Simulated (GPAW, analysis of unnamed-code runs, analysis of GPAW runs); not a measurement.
## Local vibrational mode of the Al-H pair in Si (r2SCAN) (GPAW)

How near does this set-up come to the measured local vibrational mode? Subject: Al-H pair in Si. Set-up: r2SCAN, plane waves 500 eV, 64-site cell, r2SCAN lattice, k: the zone centre alone. The model is a cell of 64 host atoms with Al put on another atom's site and H put in between. The frequencies come from force constants among the defect atom and its neighbours, with the masses of the isotopes named. A meta-GGA costs about twice a GGA and mends lattice constants and part of the gap.

**The experiment.** Si-H stretch, 1H: 2201 cm⁻¹, by IR absorption (quoted in “Local vibrational modes of impurities in silicon”, 2008, M.D. McCluskey, quoting earlier work (1987)). The runs below try to reproduce this.

Method: GPAW plane-wave PAW DFT, r2SCAN; relaxation of all atoms of a defect supercell, in GPAW 26.7.0.

### 1. Starting point

The cell holds 65 atoms: 63 Si, 1 Al and 1 H. Its edges and angles: a = 10.899 Å, b = 10.899 Å, c = 10.899 Å, α = 90.0°, β = 90.0°, γ = 90.0°. It derives from Si (space group Fd-3m). Nearest the centre at fractional (0.346, 0.346, 0.346): H65 at 0.56 Å, Al8 at 1.01 Å, Si4 at 2.06 Å, Si49 at 2.58 Å, Si27 at 2.59 Å, Si42 at 2.60 Å, Si7 at 3.40 Å, Si6 at 3.41 Å.

The host's primitive cell comes from a first run (GPAW plane-wave PAW DFT, r2SCAN; relaxation of cell and atoms of a defect-free cell): vectors of 3.854, 3.854 and 3.854 Å. That is 20.23 Å³ an atom, 1.0 % over the diffraction cell's volume. The supercell is built on it.

### 2. Relaxation, charge 0

Every later number rests on the structure around the defect, so the atoms are relaxed at the host's lattice first.

The input, run.py:

```python
import numpy as np
from ase.io import read, write
from ase.parallel import parprint, world
from gpaw import GPAW, PW
from ase.optimize import BFGS

atoms = read('POSCAR')
calc = GPAW(mode=PW(500),
            xc='MGGA_X_R2SCAN+MGGA_C_R2SCAN',
            kpts={'size': (1, 1, 1), 'gamma': True},
            occupations={'name': 'fermi-dirac', 'width': 0.01},
            nbands=136,
            convergence={'density': 1e-05, 'forces': 0.001},
            maxiter=150,
            symmetry='off',
            txt='gpaw.txt')
atoms.calc = calc
opt = BFGS(atoms, trajectory='relax.traj', logfile='-')
done = opt.run(fmax=0.01, steps=80)
parprint('Converged:', done)
energy = atoms.get_potential_energy()
forces = atoms.get_forces()
parprint(f'Energy: {energy:.6f} eV, largest force {np.linalg.norm(forces, axis=1).max():.4f} eV/A')
calc.write('gs.gpw')
write('final.xyz', atoms)
for s in range(calc.get_number_of_spins()):
    parprint('Levels (eV), spin', s, calc.get_eigenvalues(kpt=0, spin=s)[-16:].round(3))
```

The input, POSCAR:

```
Si Al Si H 
 1.0000000000000000
    10.8993844358810534    0.0000000000000018    0.0000000000000000
     0.0000000000000000   10.8993844358810534    0.0000000000000000
     0.0000000000000000    0.0000000000000000   10.8993844358810570
 Si  Al  Si  H  
   7   1  56   1
Direct
 -0.0001470357304401 -0.0009033354144619  0.2515904294995486
  0.0016491293938797  0.2507561752956677 -0.0002750851413867
  0.2512539145750211 -0.0012914384019402  0.0003563501379585
  0.2354128210550078  0.2379798853678944  0.2370135135626986
  0.1240541816689466  0.1261975899855607  0.3760189727049551
  0.1244551633644085  0.3762398029582104  0.1262382005926484
  0.3762282337506597  0.1262695888668393  0.1254966732651390
  0.3979510478596748  0.4003042570462682  0.3994907492586593
 -0.0014916032186134  0.0010607911342217  0.7501301622795044
 -0.0006968570399821  0.2508316674089611  0.5014798040950821
  0.2481757557458641 -0.0000598765401680  0.4998111943392286
  0.2509373486186518  0.2486296132451113  0.7492186436487047
  0.1261390693865238  0.1237462681884729  0.8757055333945614
  0.1267645773760890  0.3750737309561337  0.6254979249106460
  0.3767577432883251  0.1255090453747411  0.6248646846077828
  0.3749882256019186  0.3735336236995515  0.8761030423450198
  0.0001330951511539  0.5008537937421014  0.2483812282201226
 -0.0006482777400794  0.7482994506822153 -0.0002344520620859
  0.2501813747324432  0.5014509476680242 -0.0011085821747099
  0.2482786695724378  0.7499799502144774  0.2506353893485919
  0.1237281615527377  0.6262338341574301  0.3754766342685381
  0.1235754850069088  0.8742750986259085  0.1240986802816628
  0.3766061959210972  0.6255137553095702  0.1257233869021118
  0.3754000805814592  0.8749466756336596  0.3767900254058241
 -0.0006606108609447  0.4983807913747311  0.7494442514502916
 -0.0003956306329932  0.7492258922788735  0.5016159622491508
  0.2493415377064765  0.4982977553415316  0.4998105526012335
  0.2505785634998354  0.7504805105789066  0.7483262395595230
  0.1240541932316110  0.6264396989539284  0.8756323100765370
  0.1248847597668265  0.8732301802290598  0.6254707003631425
  0.3756749862991588  0.6261554453193420  0.6262555627906676
  0.3736949400181517  0.8743123489508215  0.8760913548084308
  0.4988796662466455 -0.0011540503716264  0.2508832440353713
  0.4994569192394363  0.2501723403797139 -0.0017442654469502
  0.7516046982639976  0.0008575397212339  0.0002380543767586
  0.7487210268542738  0.2510511791517773  0.2507914230587460
  0.6261709312423281  0.1236716734714551  0.3745187834871359
  0.6235253604018567  0.3744662187251580  0.1259526891117469
  0.8749248877131551  0.1260116332788290  0.1234709294008208
  0.8752636917997477  0.3767989827661032  0.3747525595847689
  0.5005792418630163 -0.0015714927864028  0.7492503405937961
  0.5016317896063678  0.2505091284676415  0.4993328033044987
  0.7492267399607341  0.0015099542051792  0.4993005663112114
  0.7514998960979621  0.2503615193891655  0.7490066642769748
  0.6257194489953003  0.1234161190260424  0.8755837933277043
  0.6261236735182326  0.3764368043870115  0.6252001237006319
  0.8750170706024730  0.1233200148797984  0.6242621244138089
  0.8765910666123187  0.3746114606697334  0.8758274316920053
  0.4986577379426801  0.4994899993581478  0.2511425112904105
  0.4998874630376315  0.7501855317360225  0.0018220905666699
  0.7481941451457178  0.4997086069840288  0.0001451835207434
  0.7502901515404379  0.7511997235310980  0.2486422165763620
  0.6242806069964718  0.6235224360403940  0.3758163207673336
  0.6250188380395091  0.8731943678904498  0.1253262499154432
  0.8734146645248023  0.6259048366548351  0.1248126957624202
  0.8740169364054511  0.8765479114956175  0.3749317656687318
  0.5006615465257690  0.5016565093143847  0.7495693798538473
  0.5018260243572159  0.7501439000384673  0.5001096744581295
  0.7503531968870421  0.4998236798211639  0.5017919999424052
  0.7490035746282556  0.7508148456968594  0.7513077704116878
  0.6233041829839798  0.6243023051103113  0.8749327072262747
  0.6249693065527626  0.8759494683612381  0.6234300737519856
  0.8737739298741791  0.6260850830674631  0.6241714786266910
  0.8758109235227099  0.8733586810834237  0.8748751956407506
  0.3150231780791495  0.3174544525422514  0.3158684277761489
```

On the command line:

```
$ OMP_NUM_THREADS=1 mpirun -n 4 gpaw python run.py > stdout
```

The log of the run:

```text
__  _  _
 | _ |_)|_||  |
 |__||  | ||/\| - 26.7.0

Input parameters:
  mode=PW(ecut=500.0),
  convergence={'density': 1e-05, 'forces': 0.001},
  kpts=MonkhorstPack(size=(1, 1, 1), gamma=True),
  maxiter=150,
  nbands=136,
  occupations=Occupations(name='fermi-dirac', width=0.01),
  symmetry=Symmetry(point_group=False, time_reversal=False),
  xc=XC(name='MGGA_X_R2SCAN+MGGA_C_R2SCAN')

Diagonalizing LCAO Hamiltonian
Converting LCAO to pw mode

                       Si           Si
              Si            Si
                   Si           Si
                Si Si        Si  Si
          Si            Si
           Si  Si    Si Si   Si   Si
            SSi          SSi
       Si        Si Si Si     Si    Si
              Si  Si        Si Si
         Si       SiAlSi        Si
              SiSi         SiSi  Si
          SSi    H      Si
            Si       Si  Si  Si   Si
             SiSi         Si
       Si        Si Si        Si
                  Si           Si
         Si           Si
              Si           Si

Atoms  # Å, Bohr magnetons
|    | symbol |         x |         y |         z |    initial magnetic moments |
|----|--------|-----------|-----------|-----------|-----------------------------|
|  0 |     Si | -0.001603 | -0.009846 |  2.742181 | ( 0.0000,  0.0000,  0.0000) |
|  1 |     Si |  0.017974 |  2.733088 | -0.002998 | ( 0.0000,  0.0000,  0.0000) |
|  2 |     Si |  2.738513 | -0.014076 |  0.003884 | ( 0.0000,  0.0000,  0.0000) |
|  3 |     Si |  2.565855 |  2.593834 |  2.583301 | ( 0.0000,  0.0000,  0.0000) |
|  4 |     Si |  1.352114 |  1.375476 |  4.098375 | ( 0.0000,  0.0000,  0.0000) |
|  5 |     Si |  1.356485 |  4.100782 |  1.375919 | ( 0.0000,  0.0000,  0.0000) |
|  6 |     Si |  4.100656 |  1.376261 |  1.367836 | ( 0.0000,  0.0000,  0.0000) |
|  7 |     Al |  4.337421 |  4.363070 |  4.354203 | ( 0.0000,  0.0000,  0.0000) |
|  8 |     Si | -0.016258 |  0.011562 |  8.175957 | ( 0.0000,  0.0000,  0.0000) |
|  9 |     Si | -0.007595 |  2.733911 |  5.465821 | ( 0.0000,  0.0000,  0.0000) |
| 10 |     Si |  2.704963 | -0.000653 |  5.447634 | ( 0.0000,  0.0000,  0.0000) |
| 11 |     Si |  2.735063 |  2.709910 |  8.166022 | ( 0.0000,  0.0000,  0.0000) |
| 12 |     Si |  1.374838 |  1.348758 |  9.544651 | ( 0.0000,  0.0000,  0.0000) |
| 13 |     Si |  1.381656 |  4.088073 |  6.817542 | ( 0.0000,  0.0000,  0.0000) |
| 14 |     Si |  4.106427 |  1.367971 |  6.810640 | ( 0.0000,  0.0000,  0.0000) |
| 15 |     Si |  4.087141 |  4.071287 |  9.548984 | ( 0.0000,  0.0000,  0.0000) |
| 16 |     Si |  0.001451 |  5.458998 |  2.707202 | ( 0.0000,  0.0000,  0.0000) |
[...]
| 64 |      H |  3.433559 |  3.460058 |  3.442771 | ( 0.0000,  0.0000,  0.0000) |

Unit cell  # Å
| periodic |         x |         y |         z |   lengths |    angles |
|----------|-----------|-----------|-----------|-----------|-----------|
|      yes | 10.899384 |  0.000000 |  0.000000 | 10.899384 | 90.000000 |
|      yes |  0.000000 | 10.899384 |  0.000000 | 10.899384 | 90.000000 |
|      yes |  0.000000 |  0.000000 | 10.899384 | 10.899384 | 90.000000 |

Number of symmetries: 1
Symmetry operations  # r_c * U_cc + t_c -> r_c
|   | kind |            matrix            |
|---|------|------------------------------|
| 0 |  E   |  1, 0, 0,  0, 1, 0,  0, 0, 1 |

BZ-sampling:
  Number of BZ points: 1
  Number of IBZ points: 1

  Monkhorst-Pack size: [1, 1, 1]
  Monkhorst-Pack shift: [0, 0, 0]

K-points  # in reciprocal-cell coordinates
|   |                                coordinates |     weight |
|---|--------------------------------------------|------------|
| 0 | (  0.00000000,   0.00000000,   0.00000000) | 1.00000000 |

Plane wave coefficients: 16398
Cutoff: 500.0 eV

Spin-components: 1 (collinear spins)
Bands:           136
Projectors:      323
Spin-degeneracy: 2
Datatype:        float64

Density:
  Valence electrons: 256.0
  Components: 1
  Grid points: [60 60 60]
  Charge: 0.0  # |e|

Potential:
  Grid points: [60 60 60]

species:
  Si:
    name:    Silicon
    Z:       14.0
    valence: 4
    core:    10
    charge:  0.0  # [|e|]
    compensation charges:
      type: gauss
      rc: 0.33  # [Å]
      lmax: 2
    cutoffs:
      filter: 1.86  # [Å]
      core: 2.06  # [Å]
    projectors
    | kind |    occ | energy [eV] | rcut [Å] |
    |------|--------|-------------|----------|
    |   3s |  2.000 |     -10.812 |    1.058 |
    |   3p |  2.000 |      -4.081 |    1.058 |
    |    s |        |      16.399 |    1.058 |
    |    p |        |      23.130 |    1.058 |
    |    d |        |       0.000 |    1.058 |

    Using partial waves for Si as LCAO basis

  Al:
    name:    Aluminium
    Z:       13.0
    valence: 3
    core:    10
    charge:  0.0  # [|e|]
    compensation charges:
      type: gauss
      rc: 0.34  # [Å]
      lmax: 2
    cutoffs:
      filter: 1.91  # [Å]
      core: 2.36  # [Å]
    projectors
    | kind |    occ | energy [eV] | rcut [Å] |
    |------|--------|-------------|----------|
    |   3s |  2.000 |      -7.753 |    1.085 |
    |   3p |  1.000 |      -2.712 |    1.085 |
    |    s |        |      19.459 |    1.085 |
    |    p |        |      24.499 |    1.085 |
    |    d |        |       0.000 |    1.085 |

    Using partial waves for Al as LCAO basis

  H:
    name:    Hydrogen
    Z:       1.0
    valence: 1
    core:    0
    charge:  0.0  # [|e|]
    compensation charges:
      type: gauss
      rc: 0.15  # [Å]
      lmax: 2
    cutoffs:
      filter: 0.85  # [Å]
      core: 0.53  # [Å]
    projectors
    | kind |    occ | energy [eV] | rcut [Å] |
    |------|--------|-------------|----------|
    |   1s |  1.000 |      -6.494 |    0.476 |
    |    s |        |      20.717 |    0.476 |
    |    p |        |       0.000 |    0.476 |

    Using partial waves for H as LCAO basis

Reference energy: -503455.601191  # eV

eigensolver:
  PPCG
  Converge bands: occupied
  niter=2

density mixing:
  MSR1-Mixer
  Pratt-step length: 0.05
  Maximum mixing coefficient: 0.75
  Old densities: 10
  SVD Regularization: 0.005
  Good broyden scale: 1.0
  Trust region scale: 1.0
  Backstep threshold: 4.0
  History deletion threshold: 6.0
  Fourier metric: weight=20.0, sigma=0.015

occupation numbers:
  Fermi-Dirac:
    width: 0.0100  # eV

poisson solver:
  ecut: 4000.0  # eV

xc functional:
  name: MGGA_X_R2SCAN+MGGA_C_R2SCAN with 2 nearest neighbor stencil

Initialization done in: 3.614 s

convergence criteria:
- Maximum integral of absolute [dens]ity change: 1e-05 electrons / valence electron
[...]
Si Si        Si  Si
[...]
Si  Si    Si  Si  Si   Si
            SSi          SSi
       Si        Si Si Si     Si    Si
              Si  Si        Si Si
         Si        SAlSi        Si
              SiSi         SiSi  Si
          SSi    H      SSi
            Si       Si  Si  Si   Si
             SiSi         Si
       Si        Si Si        Si
[...]
Si           Si

Atoms  # Å, Bohr magnetons
|    | symbol |         x |         y |         z |    initial magnetic moments |
|----|--------|-----------|-----------|-----------|-----------------------------|
[...]
|  7 |     Al |  4.350987 |  4.351594 |  4.354201 | ( 0.0000,  0.0000,  0.0000) |
[...]
| 64 |      H |  3.365844 |  3.390990 |  3.374762 | ( 0.0000,  0.0000,  0.0000) |

Unit cell  # Å
| periodic |         x |         y |         z |   lengths |    angles |
|----------|-----------|-----------|-----------|-----------|-----------|
|      yes | 10.899384 |  0.000000 |  0.000000 | 10.899384 | 90.000000 |
|      yes |  0.000000 | 10.899384 |  0.000000 | 10.899384 | 90.000000 |
|      yes |  0.000000 |  0.000000 | 10.899384 | 10.899384 | 90.000000 |

Initialization done in: 1.844 s

convergence criteria:
- Maximum integral of absolute [dens]ity change: 1e-05 electrons / valence electron
- Maximum change in the atomic [forces] across last 2 cycles: 0.001 eV/Ang OR
Maximum error relative to the maximum force is below inf
- Maximum [total energy] change in last 3 cyles: 0.0005 eV / valence electron
- Maximum integral of absolute [eigenst]ate change: 4e-08 eV^2 / valence electron
maximum number of iterations: 150

SCF iterations
|iter     | |      energy | eigst |  dens |force |
|---------|-|-------------|-------|-------|------|
|iter:   1| | -547.344863c| -6.62 |       |      |
|iter:   2| | -547.344868c| -8.05c| -4.24 |      |
|iter:   3| | -547.344865c| -7.41c| -4.29 |      |
|iter:   4| | -547.344864c| -7.81c| -4.70 |      |
|iter:   5| | -547.344864c| -8.18c| -4.90 |      |
|iter:   6| | -547.344864c| -8.82c| -5.15c|-2.18 |
|iter:   7| | -547.344864c| -9.32c| -5.59c|-3.67c|

Converged in 7 steps
SCF loop duration: 81.694 s (11.671 s/step)
Energy contributions relative to reference atoms: (reference = -503455.601191)

Energy contributions:
  Kinetic:         352.627388
  Coulomb:        -286.901974
  Zero:             -1.292998
  External:          0.000000
  Xc:             -611.777280
  Entropy:          -0.000000
  Spinorbit:         0.000000
  ----------------------------
  Free energy:    -547.344864
  Extrapolated:   -547.344864

dipole moment: (186.129794, 92.116985, 92.386406)  # |e|*Ang

Fermi level: 5.462
Eigenvalues  # (at kpt = [0.000, 0.000, 0.000])
| band index |      eig [eV] | occ [0-2] |
|------------|---------------|-----------|
[...]
|        ... |               |           |
[...]
Gap: 0.774 eV
Transition (v -> c):
  (s=0, k=0, n=127, [0.00, 0.00, 0.00]) -> (s=0, k=0, n=128, [0.00, 0.00, 0.00])
No difference between direct/indirect transitions

Forces  # eV/Ang
|        x |        y |        z |
|----------|----------|----------|
[...]
Si           Si
              Si            Si
                   Si           Si
                Si Si        Si  Si
          Si            Si
           Si  Si    Si  Si  Si   Si
            SSi          SSi
       Si        Si Si Si     Si    Si
              Si  Si        Si Si
         Si        SAlSi        Si
              SiSi         SiSi  Si
          SSi    H      SSi
            Si       Si  Si  Si   Si
             SiSi         Si
       Si        Si Si        Si
                  Si           Si
         Si           Si
              Si           Si

Atoms  # Å, Bohr magnetons
|    | symbol |         x |         y |         z |    initial magnetic moments |
|----|--------|-----------|-----------|-----------|-----------------------------|
[...]
|  7 |     Al |  4.350896 |  4.351467 |  4.354008 | ( 0.0000,  0.0000,  0.0000) |
[...]
| 56 |     Si |  5.450427 |  5.452171 |  8.173534 | ( 0.0000,  0.0000,  0.0000) |
| 57 |     Si |  5.449916 |  8.172132 |  5.452774 | ( 0.0000,  0.0000,  0.0000) |
| 58 |     Si |  8.171403 |  5.452218 |  5.452691 | ( 0.0000,  0.0000,  0.0000) |
| 59 |     Si |  8.173090 |  8.174315 |  8.175253 | ( 0.0000,  0.0000,  0.0000) |
| 60 |     Si |  6.811125 |  6.812493 |  9.538605 | ( 0.0000,  0.0000,  0.0000) |
| 61 |     Si |  6.810275 |  9.536924 |  6.813634 | ( 0.0000,  0.0000,  0.0000) |
| 62 |     Si |  9.536449 |  6.812447 |  6.813348 | ( 0.0000,  0.0000,  0.0000) |
| 63 |     Si |  9.536103 |  9.537500 |  9.538224 | ( 0.0000,  0.0000,  0.0000) |
| 64 |      H |  3.365521 |  3.390950 |  3.374463 | ( 0.0000,  0.0000,  0.0000) |

Unit cell  # Å
| periodic |         x |         y |         z |   lengths |    angles |
|----------|-----------|-----------|-----------|-----------|-----------|
|      yes | 10.899384 |  0.000000 |  0.000000 | 10.899384 | 90.000000 |
|      yes |  0.000000 | 10.899384 |  0.000000 | 10.899384 | 90.000000 |
|      yes |  0.000000 |  0.000000 | 10.899384 | 10.899384 | 90.000000 |

Initialization done in: 1.823 s

convergence criteria:
- Maximum integral of absolute [dens]ity change: 1e-05 electrons / valence electron
- Maximum change in the atomic [forces] across last 2 cycles: 0.001 eV/Ang OR
Maximum error relative to the maximum force is below inf
- Maximum [total energy] change in last 3 cyles: 0.0005 eV / valence electron
- Maximum integral of absolute [eigenst]ate change: 4e-08 eV^2 / valence electron
maximum number of iterations: 150

SCF iterations
|iter     | |      energy | eigst |  dens |force |
|---------|-|-------------|-------|-------|------|
|iter:   1| | -547.344881c| -6.81 |       |      |
|iter:   2| | -547.344883c| -8.23c| -4.37 |      |
|iter:   3| | -547.344881c| -7.48c| -4.43 |      |
|iter:   4| | -547.344881c| -7.82c| -4.77 |      |
|iter:   5| | -547.344881c| -8.17c| -5.02c|-1.99 |
|iter:   6| | -547.344881c| -8.94c| -5.30c|-3.32c|

Converged in 6 steps
SCF loop duration: 71.815 s (11.969 s/step)
Energy contributions relative to reference atoms: (reference = -503455.601191)

Energy contributions:
  Kinetic:         352.634412
  Coulomb:        -286.907039
  Zero:             -1.293001
  External:          0.000000
  Xc:             -611.779253
  Entropy:          -0.000000
  Spinorbit:         0.000000
  ----------------------------
  Free energy:    -547.344881
  Extrapolated:   -547.344881

dipole moment: (186.123257, 92.113902, 92.378494)  # |e|*Ang

Fermi level: 5.462
Eigenvalues  # (at kpt = [0.000, 0.000, 0.000])
| band index |      eig [eV] | occ [0-2] |
|------------|---------------|-----------|
[...]
|        ... |               |           |
[...]
|        128 |         5.990 |     0.000 |
|        129 |         6.002 |     0.000 |
|        130 |         6.083 |     0.000 |
|        131 |         6.083 |     0.000 |
|        132 |         6.106 |     0.000 |
|        133 |         6.106 |     0.000 |
|        134 |         6.408 |     0.000 |
|        135 |         6.461 |     0.000 |

Gap: 0.774 eV
Transition (v -> c):
  (s=0, k=0, n=127, [0.00, 0.00, 0.00]) -> (s=0, k=0, n=128, [0.00, 0.00, 0.00])
No difference between direct/indirect transitions

Forces  # eV/Ang
|        x |        y |        z |
|----------|----------|----------|
[...]
|  0.00183 | -0.00113 |  0.00202 |  # Si  57
| -0.00302 |  0.00015 |  0.00113 |  # Si  58
|  0.00388 |  0.00470 |  0.00505 |  # Si  59
|  0.00103 |  0.00117 | -0.00119 |  # Si  60
|  0.00263 | -0.00075 |  0.00167 |  # Si  61
| -0.00146 |  0.00157 |  0.00252 |  # Si  62
| -0.00027 |  0.00124 | -0.00098 |  # Si  63
| -0.00331 |  0.00340 | -0.00227 |  # H   64

# Writing to gs.gpw (mode='')
```

It took 50 min on 4 MPI ranks of Arm Neoverse V2, shared host; peak memory 1.9 GiB.

(Continued in part 2 of 2.)

[Logs are printed without paths, hosts, clocks, repeated set-up lines and the standing remarks that a program may print on its own settings, such as how far it seeks lower states.]

[Hosts, paths, dates, database ids (printed as entryN), source tags and the programs' standing remarks are cut or masked in the printed files.]

[For some hosts the program warned that the k-mesh of the response run may be too coarse for force constants and the static dielectric constant; such warnings are not shown here.]
